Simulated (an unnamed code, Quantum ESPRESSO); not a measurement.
# honeycomb InAs, 1 layer: simulated STM images, part 2 of 2

Wanted: constant-height and constant-current maps of honeycomb InAs, 1 layer.

Quantum ESPRESSO 7.5; plane-wave DFT, PBE, GBRV ultrasoft pseudopotentials; geometry and cross-check by the unnamed code with PAW datasets.

So far. Step 4 (Potential by pp.x): The vacuum slopes by 70 meV/Å, alike on both sides: the field of the images of an uncorrected polar slab, so these levels are no clean work functions.

## 9. Image for the window 0 to 2.2 eV (continued)

Tip height over the top atom over a1 and a2. Window 0 to 2.2 eV about the Fermi level; constant current, set by the mean density at 3.5 Å.

Values in Å, 12 rows by 16 columns, each cell a mean:
```
3.11 3.21 3.33 3.44 3.53 3.60 3.64 3.66 3.66 3.63 3.57 3.49 3.38 3.27 3.15 3.09
3.24 3.37 3.50 3.61 3.69 3.74 3.77 3.77 3.75 3.70 3.62 3.52 3.39 3.26 3.16 3.15
3.38 3.52 3.64 3.73 3.79 3.83 3.84 3.83 3.78 3.72 3.62 3.50 3.36 3.23 3.18 3.24
3.50 3.62 3.73 3.80 3.85 3.87 3.86 3.83 3.77 3.69 3.56 3.42 3.27 3.17 3.21 3.34
3.57 3.68 3.78 3.83 3.86 3.86 3.84 3.79 3.70 3.60 3.44 3.28 3.13 3.11 3.25 3.41
3.60 3.70 3.78 3.81 3.83 3.81 3.77 3.69 3.58 3.44 3.25 3.04 2.94 3.07 3.28 3.46
3.59 3.67 3.73 3.75 3.74 3.71 3.63 3.53 3.38 3.18 2.78 2.19 2.59 3.04 3.29 3.46
3.53 3.60 3.64 3.64 3.61 3.55 3.45 3.31 3.09 2.54 1.74 1.63 2.36 3.04 3.28 3.43
3.44 3.48 3.50 3.48 3.43 3.35 3.22 3.06 2.72 1.82 1.67 1.90 2.77 3.07 3.24 3.36
3.30 3.32 3.32 3.29 3.24 3.18 3.09 3.02 2.94 2.89 2.90 2.95 3.04 3.12 3.20 3.26
3.16 3.17 3.17 3.18 3.19 3.21 3.23 3.25 3.27 3.27 3.25 3.23 3.20 3.18 3.17 3.16
3.07 3.10 3.17 3.25 3.34 3.40 3.46 3.49 3.50 3.49 3.45 3.40 3.32 3.24 3.15 3.09
```
Columns: a1 from 0 to 0.975; rows upwards: a2 from 0 to 0.975.

## 10. The same in the unnamed code

A second code with its own PAW datasets, on the same atoms.

Level of this step: plane-wave DFT, PBE, unnamed-code PAW (unnamed code).

The input, input.yaml:

```yaml
crystal:
  lattice:
    - [4.36, 0.0, 0.0]
    - [-2.18, 3.7758707605, 0.0]
    - [0.0, 0.0, 16.66]
  atoms:
    - { symbol: As, position: [0.6666666667, 0.3333333333, 0.4801920768] }
    - { symbol: In, position: [0.3333333333, 0.6666666667, 0.5198079232] }
kpoints:
  mp_grid: { grid: [18, 18, 1] }
hamiltonian:
  xc: pbe
scf:
  occupations: { method: fermi_dirac, width: 0.05 }
  convergence: { dr2_threshold: 1.0e-08 }
output:
  band_densities:
    - { e_range: [-1.0, 0.0] }
    - { e_range: [0.0, 1.0] }
    - { e_range: [-0.3, 0.0] }
    - { e_range: [0.0, 2.2] }
  write_potential: true
  write_density: true
  volumetric_format: npy
```

Launch:

```
dft run input.yaml --threads 2 --pin off --max-ram 4096MiB --backend cpu --events-out ev --progress --plain --runs-dir out
```

Wall time 21 s (2 threads of Arm Neoverse N1, shared host); peak memory 0.56 GiB; 42 s of CPU time.

Numbers from this step:

| Quantity | Value |
| --- | --- |
| free energy | -10453.6696 eV |
| Fermi energy | -2.079 eV |
| gap by band count | 0.7976 eV |
| corrugation, -1 to 0 eV, current set at 3.5 Å | 0.7548 Å |
| decay constant κ of the states from -1 to 0 eV (the density falls as exp(−2κz)) | 1.328 Å⁻¹ |
| apparent barrier height (κ/0.512)², -1 to 0 eV | 6.714 eV |
| corrugation, 0 to 1 eV, current set at 3.5 Å | 1.852 Å |
| decay constant κ of the states from 0 to 1 eV (the density falls as exp(−2κz)) | 0.9187 Å⁻¹ |
| apparent barrier height (κ/0.512)², 0 to 1 eV | 3.216 eV |
| corrugation, 0 to 2.2 eV, current set at 3.5 Å | 2.270 Å |
| decay constant κ of the states from 0 to 2.2 eV (the density falls as exp(−2κz)) | 0.9531 Å⁻¹ |
| apparent barrier height (κ/0.512)², 0 to 2.2 eV | 3.461 eV |

Tip height over the top atom over a1 and a2. Window -1 to 0 eV about the Fermi level; constant current, set by the mean density at 3.5 Å.

Ten even steps from '0' (2.93 Å) to '9' (3.68 Å), each cell a mean:
```
001234566778888888877655432100
112345567778888888776654332111
233455667788888887776554432222
445566777888888877766554443333
556667778888888877766655544445
666777788888888877776666665666
777778888888888887777777666677
778888888888888888877777777777
888888888888888888888888888888
888888888888888888888888888888
888888888888888888999999999998
888877777788888899999999999998
887777777778888999999999999988
877776677778888999999999999988
776666666777889999999999998887
665555566677889999999999988877
554444556677889999999999887766
433334456677889999999988877655
322233455677889999999888766543
111123456677888999988877655432
000123456677888898888776544321
000123456778888888887765543210
```
Columns: a1 from 0 to 0.967; rows upwards: a2 from 0 to 0.967.

Tip height over the top atom over a1 and a2. Window 0 to 1 eV about the Fermi level; constant current, set by the mean density at 3.5 Å.

Values in Å, 12 rows by 16 columns, each cell a mean:
```
3.45 3.46 3.49 3.52 3.55 3.58 3.59 3.60 3.60 3.59 3.57 3.54 3.51 3.48 3.45 3.44
3.46 3.51 3.56 3.61 3.66 3.69 3.71 3.71 3.70 3.67 3.63 3.57 3.52 3.47 3.44 3.43
3.48 3.56 3.63 3.69 3.74 3.77 3.78 3.77 3.74 3.69 3.62 3.55 3.47 3.41 3.38 3.41
3.50 3.60 3.68 3.74 3.78 3.80 3.80 3.77 3.72 3.65 3.56 3.45 3.35 3.28 3.30 3.39
3.51 3.63 3.71 3.76 3.79 3.79 3.77 3.72 3.64 3.53 3.39 3.14 2.78 2.72 3.15 3.36
3.52 3.63 3.71 3.75 3.76 3.75 3.70 3.63 3.50 3.31 2.65 2.25 2.15 2.13 2.76 3.34
3.51 3.62 3.68 3.70 3.69 3.65 3.58 3.45 3.12 2.40 2.25 2.31 2.29 2.20 2.69 3.33
3.50 3.59 3.63 3.63 3.60 3.53 3.40 2.97 2.25 2.29 2.37 2.38 2.32 2.18 2.71 3.35
3.49 3.54 3.55 3.53 3.48 3.37 3.10 2.24 2.24 2.33 2.36 2.33 2.22 2.30 3.15 3.38
3.47 3.49 3.48 3.45 3.37 3.25 2.73 2.08 2.20 2.24 2.23 2.16 2.33 2.90 3.29 3.40
3.45 3.45 3.44 3.40 3.35 3.28 3.18 2.88 2.71 2.72 2.73 3.05 3.24 3.33 3.39 3.43
3.44 3.44 3.44 3.44 3.43 3.42 3.41 3.41 3.40 3.40 3.41 3.42 3.42 3.43 3.44 3.44
```
Columns: a1 from 0 to 0.967; rows upwards: a2 from 0 to 0.967.

## 11. Ground state, with degauss = 0.002

A sensitivity test on the input.

Level of this step: plane-wave DFT, PBE, GBRV ultrasoft pseudopotentials (Quantum ESPRESSO 7.5).

The input, scf.w0.in:

```
&control
  prefix = 'scf.w0'
  outdir = './out'
  pseudo_dir = './pseudo'
  calculation = 'scf'
  tprnfor = .true.
/
&system
  ibrav = 0
  nat = 2
  ntyp = 2
  ecutwfc = 40
  ecutrho = 200
  occupations = 'smearing'
  smearing = 'gaussian'
  degauss = 0.002
/
&electrons
  conv_thr = 1e-07
  mixing_beta = 0.4
  electron_maxstep = 120
  mixing_mode = 'local-TF'
/
ATOMIC_SPECIES
  As  74.9216  as_pbe_v1.uspp.F.UPF
  In  114.8180  in_pbe_v1.4.uspp.F.UPF
CELL_PARAMETERS angstrom
  4.35999999999991 0.00000000000000 0.00000000000000
  -2.17999999999996 3.77587076050008 0.00000000000000
  0.00000000000000 0.00000000000000 16.66000000000000
ATOMIC_POSITIONS crystal
  As  0.666666666667 0.333333333333 0.480192076800
  In  0.333333333333 0.666666666667 0.519807923200
K_POINTS automatic
  6 6 1 0 0 0
```

Launch:

```
OMP_NUM_THREADS=1 mpirun -n 2 pw.x -nk 2 -in scf.w0.in > scf.w0.out
```

Hardware: 2 MPI ranks.

Beside the run it was changed from:

```csv
quantity,this run,unchanged run,difference
free energy (eV),-2363.639,-2363.639,0
SCF iterations,15,15,
```

The free energy moves by +0 meV an atom.

## 12. Outcome

| Property | Result |
| --- | --- |
| corrugation, -1 to 0 eV, current set at 3.5 Å | 0.78 Å |
| corrugation, 0 to 1 eV, current set at 3.5 Å | 1.91 Å |
| corrugation, 0 to 2.2 eV, current set at 3.5 Å | 2.27 Å |

**Reading.** The largest range of heights, 2.27 Å, belongs to the window 0 to 2.2 eV. For filled states (-1 to 0 eV) the brightest point lies 0.1 Å, in the plane, from a lower As atom (0.7 Å under the top plane), and the map's contrast (largest over least) is 9.3. For empty states (0 to 1 eV) the brightest point lies 0.1 Å, in the plane, from a top In atom, and the map's contrast (largest over least) is 275. Corrugations from the two codes differ by at most 0.06 Å. The images are Tersoff-Hamann maps for an s-wave tip at heights below those of a real microscope, with no tip-induced band bending.

[Logs are printed without paths, hosts, clocks, repeated set-up lines and the standing remarks that a program may print on its own settings, such as how far it seeks lower states.]

[Hosts, paths, dates, database ids (printed as entryN), source tags and the programs' standing remarks are cut or masked in the printed files.]

[Maps of the electrostatic potential energy from the unnamed code leave out the sawtooth potential of an applied field or a dipole correction, so their vacuum need not be flat; planar profiles and work functions include it.]
